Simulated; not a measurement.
# The honeycomb BP monolayer under a gate

Wanted: Fermi level and gate voltage of the honeycomb BP monolayer as it is charged.

Calculated with an electronic-structure code; plane-wave DFT, PBE-D3(BJ), built-in PAW, in the first sound run; inputs show where later runs differ.

## Step 1: The starting structure

The cell holds 2 atoms: 1 P and 1 B. Its edges and angles: a = 3.210 Å, b = 3.210 Å, c = 31.000 Å, α = 90.0°, β = 90.0°, γ = 120.0°. Vacuum lies along c.

## Step 2: Relaxing the slab

The starting cell is a guess, so the in-plane lattice and the atoms are relaxed first, with the slab cut off from its images along the normal.

The input, input.yaml:

```yaml
crystal:
  lattice:
    - [3.21, 0.0, 0.0]
    - [-1.605, 2.7799415461, 0.0]
    - [0.0, 0.0, 31.0]
  atoms:
    - { symbol: P, position: [0.6666666667, 0.3333333333, 0.5] }
    - { symbol: B, position: [0.3333333333, 0.6666666667, 0.5] }
  periodic: [true, true, false]
kpoints:
  mp_grid: { grid: [12, 12, 1] }
hamiltonian:
  xc: pbe
  dispersion: d3bj
scf:
  occupations: { method: fermi_dirac, width: 0.05 }
  convergence: { dr2_threshold: 1.0e-09 }
relax:
  f_tol: 0.004
  max_steps: 90
  cell: {}
output:
  write_potential: true
  write_density: true
  volumetric_format: npy
```

On the command line:

```
> dft run input.yaml --threads 4 --pin off --max-ram 8192MiB --backend cpu --events-out ev --progress --plain --runs-dir out
```

Numbers of over 12 decimals in the logs are rounded to 6 here.

Output:

```text
Warning: relax.cell: scf.convergence.dr2_threshold = 1e-9 eV is looser than the 2e-10 eV advised for a relaxation that steers and ends on the stress (1e-10 eV for each atom of the cell: 2). What an SCF threshold leaves in a stress goes as its square root, and in the free energy as the threshold itself, and one threshold admits the most on a small cell: [figures from the program's tests cut] Set scf.convergence.dr2_threshold to 2e-10 eV or tighter. The threshold is an SCF's pass mark: one that does not reach it within its budget of iterations ends unconverged, or closes short of it on a stop that the run arms, and scf.convergence.dr2_threshold's page says what that costs each kind of run
Engine: dft, x86_64-unknown-linux-gnu
Pseudopotentials: kind: paw
Pseudopotential: P, paw, valence charge 5, recommended cutoff 420 eV (normal), P.paw
Pseudopotential: B, paw, valence charge 3, recommended cutoff 420 eV (normal), B.paw
Functional definition: PBE
  parameter kappa = 0.804
  parameter beta = 0.066725
  exchange = pbe_x(kappa = kappa, mu = beta*pi^2/3)
  correlation = pbe_c(beta = beta)
Crystal: 2 atoms, lattice volume = 276.632 Å³
Basis set: ecut = 420 eV, 5479 PW (Γ), exchange–correlation on 48×48×432 points (8 copies of the dense FFT grid, shifted against one another)
Bands: 8, of which v1, the nominal top of the filled ones, is band 4 counted from 1 (3 counted from 0)
Symmetry: 12 space group operations
Space group: P-6m2 (ITA 187), of the structure as read, at distance tolerance 6.5e-5 Å
k-points: 19 of 144 (time reversal used)
Non-local potential: P, projectors of the file, l = 0: 2, l = 1: 2, l = 2: 2
Non-local potential: B, projectors of the file, l = 0: 2, l = 1: 2, l = 2: 1
PAW form: soft (Blöchl's): semilocal exchange-correlation on the pseudo side does not see the compensation charge
PAW one-centre angular grid: P, 110 points (default); XC on 64 Gauss nodes
PAW one-centre angular grid: B, 110 points (default); XC on 64 Gauss nodes
Initial density: superposition of atomic densities (neutral atoms: chi_scale 0, normalization atom), corrected by the library's trained network
Initial wavefunctions: pseudopotential atomic-orbital guess
Functional: x = pbe(κ = 0.804, μ = 0.219515), c = pbe(β = 0.066725)
SCF iter   1: F=—  HF=-911.938341 eV  |F-HF|=—  |Δ(HF+E_count)|=         —  Δρ=7.61e-4  dr2=1.72e-3  ethr=1.77e-3  ⟨swp⟩=10.5  Hψ=1955  notcnv=0
preconditioner: auto → none  [insulator: Δε(μ)=0.861 eV  Ē_g=11.220 eV  σ=0.050 eV  W_gap=1.00  n_scr=14 (ndim 8)  ℏωp=6.3 eV  f_vac=0.826  D(μ)=0.00/eV (n_scr^D=0)  ε∞_Penn≈1.3]
SCF iter   2: F=—  HF=-911.939595 eV  |F-HF|=—  |Δ(HF+E_count)|=   1.25e-3  Δρ=2.74e-4  dr2=1.95e-4  ethr=2.15e-5  ⟨swp⟩=3.5  Hψ=535  notcnv=0
SCF iter   3: F=—  HF=-911.939964 eV  |F-HF|=—  |Δ(HF+E_count)|=   3.69e-4  Δρ=1.14e-4  dr2=2.73e-5  ethr=2.44e-6  ⟨swp⟩=2.7  Hψ=287  notcnv=0
SCF iter   4: F=—  HF=-911.940044 eV  |F-HF|=—  |Δ(HF+E_count)|=   7.98e-5  Δρ=1.78e-5  dr2=1.01e-6  ethr=3.41e-7  ⟨swp⟩=3.1  Hψ=329  notcnv=0
SCF iter   5: F=—  HF=-911.940051 eV  |F-HF|=—  |Δ(HF+E_count)|=   7.07e-6  Δρ=9.59e-6  dr2=3.71e-7  ethr=1.26e-8  ⟨swp⟩=2.7  Hψ=324  notcnv=0
SCF iter   6: F=—  HF=-911.940051 eV  |F-HF|=—  |Δ(HF+E_count)|=   9.44e-8  Δρ=2.48e-6  dr2=2.23e-8  ethr=4.64e-9  ⟨swp⟩=2.7  Hψ=245  notcnv=0
SCF iter   7: F=—  HF=-911.940051 eV  |F-HF|=—  |Δ(HF+E_count)|=   1.62e-8  Δρ=5.32e-7  dr2=1.10e-9  ethr=2.79e-10  ⟨swp⟩=2.9  Hψ=253  notcnv=0
SCF iter   8: F=-911.940051 eV  HF=-911.940051 eV  |F-HF|=2.73e-12  |Δ(HF+E_count)|=  7.50e-10  Δρ=5.17e-8  dr2=6.68e-12  ethr=1.25e-11  ⟨swp⟩=10.7  Hψ=932  notcnv=0
SCF 1 converged in 8 iterations: F = -911.940051 eV  dr2 = 6.68e-12
  greatest PAW one-centre occupation: 0.776 electrons in one spin orbital (limit 2), on the P atom at site 0 (counted from 0), in its partial waves of l = 0
relax step   1: F+E_penalty+E_count = -911.94005072 eV  Δ(F+E_penalty+E_count) = +0.000e0 eV  max|allowed force component| = 1.758e-16 eV/Å  Δτ_max = 0.0000 Å  P = -0.243 N/m  Ω = 276.632 Å³  fix = [c, alpha, beta]  reactions: c -0.000 N/m  (8 SCF iters, accepted)
Crystal: 2 atoms, lattice volume = 276.304 Å³
Initial density: handed on by an earlier stage of this run
Initial wavefunctions: those handed on with the density
iter 1 solved again at ethr=4.28e-7 eV; its pass at ethr=3.10e-3 eV (dr2=3.42e-5 eV) is discarded
SCF iter   1: F=—  HF=-911.940210 eV  |F-HF|=—  |Δ(HF+E_count)|=         —  Δρ=9.12e-5  dr2=3.56e-5  ethr=4.28e-7  ⟨swp⟩=2.8  Hψ=1421  notcnv=0
preconditioner: auto → none  [insulator: Δε(μ)=0.887 eV  Ē_g=11.245 eV  σ=0.050 eV  W_gap=1.00  n_scr=14 (ndim 8)  ℏωp=6.3 eV  f_vac=0.832  D(μ)=0.00/eV (n_scr^D=0)  ε∞_Penn≈1.3]
SCF iter   2: F=—  HF=-911.940196 eV  |F-HF|=—  |Δ(HF+E_count)|=   1.40e-5  Δρ=2.65e-5  dr2=2.37e-6  ethr=4.28e-7  ⟨swp⟩=2.4  Hψ=236  notcnv=0
SCF iter   3: F=—  HF=-911.940197 eV  |F-HF|=—  |Δ(HF+E_count)|=   1.31e-6  Δρ=8.20e-6  dr2=1.63e-7  ethr=2.97e-8  ⟨swp⟩=2.9  Hψ=272  notcnv=0
SCF iter   4: F=—  HF=-911.940198 eV  |F-HF|=—  |Δ(HF+E_count)|=   6.87e-7  Δρ=3.04e-6  dr2=1.81e-8  ethr=2.04e-9  ⟨swp⟩=2.7  Hψ=255  notcnv=0
SCF iter   5: F=-911.940198 eV  HF=-911.940198 eV  |F-HF|=2.05e-10  |Δ(HF+E_count)|=  1.90e-11  Δρ=5.41e-7  dr2=7.27e-10  ethr=1.25e-11  ⟨swp⟩=10.2  Hψ=1152  notcnv=0
SCF 2 converged in 5 iterations: F = -911.940198 eV  dr2 = 7.27e-10
relax step   2: F+E_penalty+E_count = -911.94019787 eV  Δ(F+E_penalty+E_count) = -1.471e-4 eV  max|allowed force component| = 5.736e-16 eV/Å  Δτ_max = 0.0000 Å  P = -0.133 N/m  Ω = 276.304 Å³  energy of the carried Pulay correction = +2.296e-5 eV  fix = [c, alpha, beta]  reactions: c -0.000 N/m  (5 SCF iters, accepted)
Crystal: 2 atoms, lattice volume = 275.912 Å³
iter 1 solved again at ethr=6.19e-7 eV; its pass at ethr=3.10e-3 eV (dr2=4.95e-5 eV) is discarded
SCF iter   1: F=—  HF=-911.940296 eV  |F-HF|=—  |Δ(HF+E_count)|=         —  Δρ=1.10e-4  dr2=5.16e-5  ethr=6.19e-7  ⟨swp⟩=2.6  Hψ=1443  notcnv=0
preconditioner: auto → none  [insulator: Δε(μ)=0.884 eV  Ē_g=11.254 eV  σ=0.050 eV  W_gap=1.00  n_scr=14 (ndim 8)  ℏωp=6.3 eV  f_vac=0.832  D(μ)=0.00/eV (n_scr^D=0)  ε∞_Penn≈1.3]
SCF iter   2: F=—  HF=-911.940279 eV  |F-HF|=—  |Δ(HF+E_count)|=   1.75e-5  Δρ=3.19e-5  dr2=3.43e-6  ethr=6.19e-7  ⟨swp⟩=2.5  Hψ=246  notcnv=0
SCF iter   3: F=—  HF=-911.940279 eV  |F-HF|=—  |Δ(HF+E_count)|=   4.40e-7  Δρ=9.97e-6  dr2=2.37e-7  ethr=4.29e-8  ⟨swp⟩=2.8  Hψ=270  notcnv=0
SCF iter   4: F=—  HF=-911.940277 eV  |F-HF|=—  |Δ(HF+E_count)|=   1.91e-6  Δρ=3.70e-6  dr2=2.65e-8  ethr=2.96e-9  ⟨swp⟩=2.7  Hψ=252  notcnv=0
SCF iter   5: F=-911.940277 eV  HF=-911.940277 eV  |F-HF|=2.06e-10  |Δ(HF+E_count)|=  6.32e-10  Δρ=6.35e-7  dr2=9.57e-10  ethr=1.25e-11  ⟨swp⟩=10.4  Hψ=1160  notcnv=0
SCF 3 converged in 5 iterations: F = -911.940277 eV  dr2 = 9.57e-10
relax step   3: F+E_penalty+E_count = -911.94027745 eV  Δ(F+E_penalty+E_count) = -7.958e-5 eV  max|allowed force component| = 2.220e-16 eV/Å  Δτ_max = 0.0000 Å  P = +0.001 N/m  Ω = 275.912 Å³  energy of the carried Pulay correction = +5.047e-5 eV  fix = [c, alpha, beta]  reactions: c +0.000 N/m  (5 SCF iters, accepted)
Initial wavefunctions: pseudopotential atomic-orbital guess (no wavefunctions were taken with the density)
iter 1 solved again at ethr=1.44e-6 eV; its pass at ethr=3.10e-3 eV (dr2=1.15e-4 eV) is discarded
SCF iter   1: F=—  HF=-911.940227 eV  |F-HF|=—  |Δ(HF+E_count)|=         —  Δρ=2.14e-6  dr2=3.64e-9  ethr=1.44e-6  ⟨swp⟩=4.8  Hψ=2603  notcnv=0
eigensolver tolerance schedule: the retry pair's looser diagonalisation over-reported the residual by 31659.65 of it (diagonalisation noise at an unbounded share of the residual, at the tolerance the schedule requests for it); recorded, not acted on — ethr = c·dr2/N_el stays at c = 1.0e-1
preconditioner: auto → none  [insulator: Δε(μ)=0.889 eV  Ē_g=11.249 eV  σ=0.050 eV  W_gap=1.00  n_scr=14 (ndim 8)  ℏωp=6.3 eV  f_vac=0.832  D(μ)=0.00/eV (n_scr^D=0)  ε∞_Penn≈1.3]
SCF iter   2: F=—  HF=-911.940228 eV  |F-HF|=—  |Δ(HF+E_count)|=   1.22e-6  Δρ=1.30e-6  dr2=3.32e-9  ethr=4.55e-11  ⟨swp⟩=5.4  Hψ=459  notcnv=0
SCF iter   3: F=-911.940228 eV  HF=-911.940228 eV  |F-HF|=9.28e-10  |Δ(HF+E_count)|=  3.83e-11  Δρ=7.80e-7  dr2=4.58e-10  ethr=1.25e-11  ⟨swp⟩=12.5  Hψ=1397  notcnv=0
SCF 4 converged in 3 iterations: F = -911.940228 eV  dr2 = 4.58e-10
relax step   4: F+E_penalty+E_count = -911.94022842 eV  Δ(F+E_penalty+E_count) = +4.903e-5 eV  max|allowed force component| = 2.591e-16 eV/Å  Δτ_max = 0.0000 Å  P = -0.000 N/m  Ω = 275.912 Å³  fix = [c, alpha, beta]  reactions: c -0.000 N/m  stress off target by 2.12e-4 N/m on what of the cell is left free  SCF on the basis re-selected at this cell (its energy is not comparable with the rows above)  (3 SCF iters)
basis re-selected at this cell: Δ(F+E_penalty+E_count) = +4.903e-5 eV, ΔP = -0.001 N/m vs the last step (what re-selecting the basis moved, of the pressure what is left beyond the Pulay correction that the steps carried, after the strain that the cell walked since its last selection, with what the two solves' SCF thresholds leave and, on support functions, any second-order correction that the steps lacked; it is no m [...]
SCF converged after 3 iterations
Free energy (F): -911.940228 eV
Harris-Foulkes:  -911.940228 eV  (|F-HF|=9.28e-10)
Internal energy: -911.940225 eV  (E = F + TS)
E sigma→0 (E₀):  -911.940227 eV
Entropy (-TS):   -0.000004 eV (-0.002 meV/atom)
Fermi energy:    -4.666481 eV
--- Per-component energies (eV) ---
  E_band       = -89.149252
  E_kinetic    = 118.731318
  E_local      = -4715.638014  (includes V_loc(G=0)·N_el)
  E_nonlocal   = 45.992300
  E_hartree    = 2285.063793
  E_xc         = -93.093390
  E_vxc        = -98.026438  (∫ρ·V_xc dr)
  E_paw        = -648.107328  (= ΣΔE_a)
  E_vpaw       = -10.335999  (= ΣTr[D̂ρ^β])
  E_aug_tail   = 0.000000  (compensation charges beyond the density's cutoff)
  E_ewald      = 2095.368199
  E_disp       = -0.257103  (pairwise vdW)
  E_smearing   = -0.000004  (= −TS)
  E_closure    = -0.000000  (closes the sum)
  Σ components = -911.940228   (vs F -911.940228, Δ=0.00e0)
--- Forces (eV/Å), atoms counted from 1 ---
  atom   1  P      0.00000000    -0.00000000     0.00000000
  atom   2  B     -0.00000000    -0.00000000     0.00000000
  max |Σ_I F_I| component: 6.66e-16 eV/Å
--- 2D stress c σ (N/m, compression-positive) ---
       -0.000212      -0.000000       0.000000
       -0.000000      -0.000212      -0.000000
        0.000000      -0.000000      -0.000000
  P = ½ c Tr σ = -0.0002 N/m
--- Band table (eV; the first three rows and the last of 19) ---
  k-point 0: bands = ["-18.8296", "-9.2795", "-6.7701", "-6.7701", "-1.3642", "-0.4434", "-0.4434", "-0.2524"]
  k-point 1: bands = ["-18.7237", "-9.1643", "-7.3064", "-6.9752", "-1.2461", "-0.6274", "-0.1195", "-0.0129"]
  k-point 2: bands = ["-18.4087", "-8.8218", "-8.5709", "-7.4493", "-1.1492", "-0.7537", "0.2766", "0.7620"]
  k-point 18: bands = ["-15.3802", "-13.0384", "-11.4045", "-5.1110", "-4.2220", "1.2642", "2.1894", "3.3524"]
  the weakly bound empty levels are not read free of the cell's end (no_gap_told)
--- Relaxed structure (3 steps of the walk, 3 accepted, 1 SCFs on fresh bases) ---
  F+E_penalty+E_count = -911.94022842 eV   max|allowed force component| = 2.591e-16 eV/Å   (the final SCF, on the basis selected at the relaxed cell)
  cell:  # Å, volume = 275.9119 Å³
    - [3.205819, -2.320719936991177e-19, 0]
    - [-1.602910, 2.776321, 0]
    - [0, 0, 31.0]
  atoms:
    - { symbol: P, position: [0.666667, 0.333333, 0.500000] }
    - { symbol: B, position: [0.333333, 0.666667, 0.500000] }
```

It took 16 s on 4 threads of AMD EPYC (Zen 3), shared host; peak memory 0.52 GiB; 43 s of CPU time.

Relaxation path:

```
step  energy less that of the first step (eV)  largest force component (eV/Å)  volume (Å³)
   1                                   0.0000                          0.0000       276.63
   2                                  -0.0001                          0.0000       276.30
   3                                  -0.0002                          0.0000       275.91
  4*                                  -0.0002                          0.0000       275.91
```

Relaxation steps marked * repeat the geometry before them on a plane-wave basis chosen anew for their cell, so energy and pressure can jump there.

Forces are held to the 12 operations that the run works with; a distortion that breaks them can't arise in this run.

```
cell as run  before  after  change
      a (Å)   3.210  3.206  -0.1 %
      b (Å)   3.210  3.206  -0.1 %
```

The relaxed structure:

```xyz
2
Lattice="3.2058 0.0000 0.0000 -1.6029 2.7763 0.0000 0.0000 0.0000 31.0000" Properties=species:S:1:pos:R:3
P     1.6029    0.9254   15.5000
B     0.0000    1.8509   15.5000
```

The lattice constant a goes from 3.210 to 3.206 Å.

[end of part 1 of 4]

[Logs are printed without paths, hosts, clocks, repeated set-up lines and the standing remarks that a program may print on its own settings, such as how far it seeks lower states.]

[Hosts, paths, dates, database ids (printed as entryN), source tags and the programs' standing remarks are cut or masked in the printed files.]

[Maps of the electrostatic potential energy from the program leave out the sawtooth potential of an applied field or a dipole correction, so their vacuum need not be flat; planar profiles and work functions include it.]
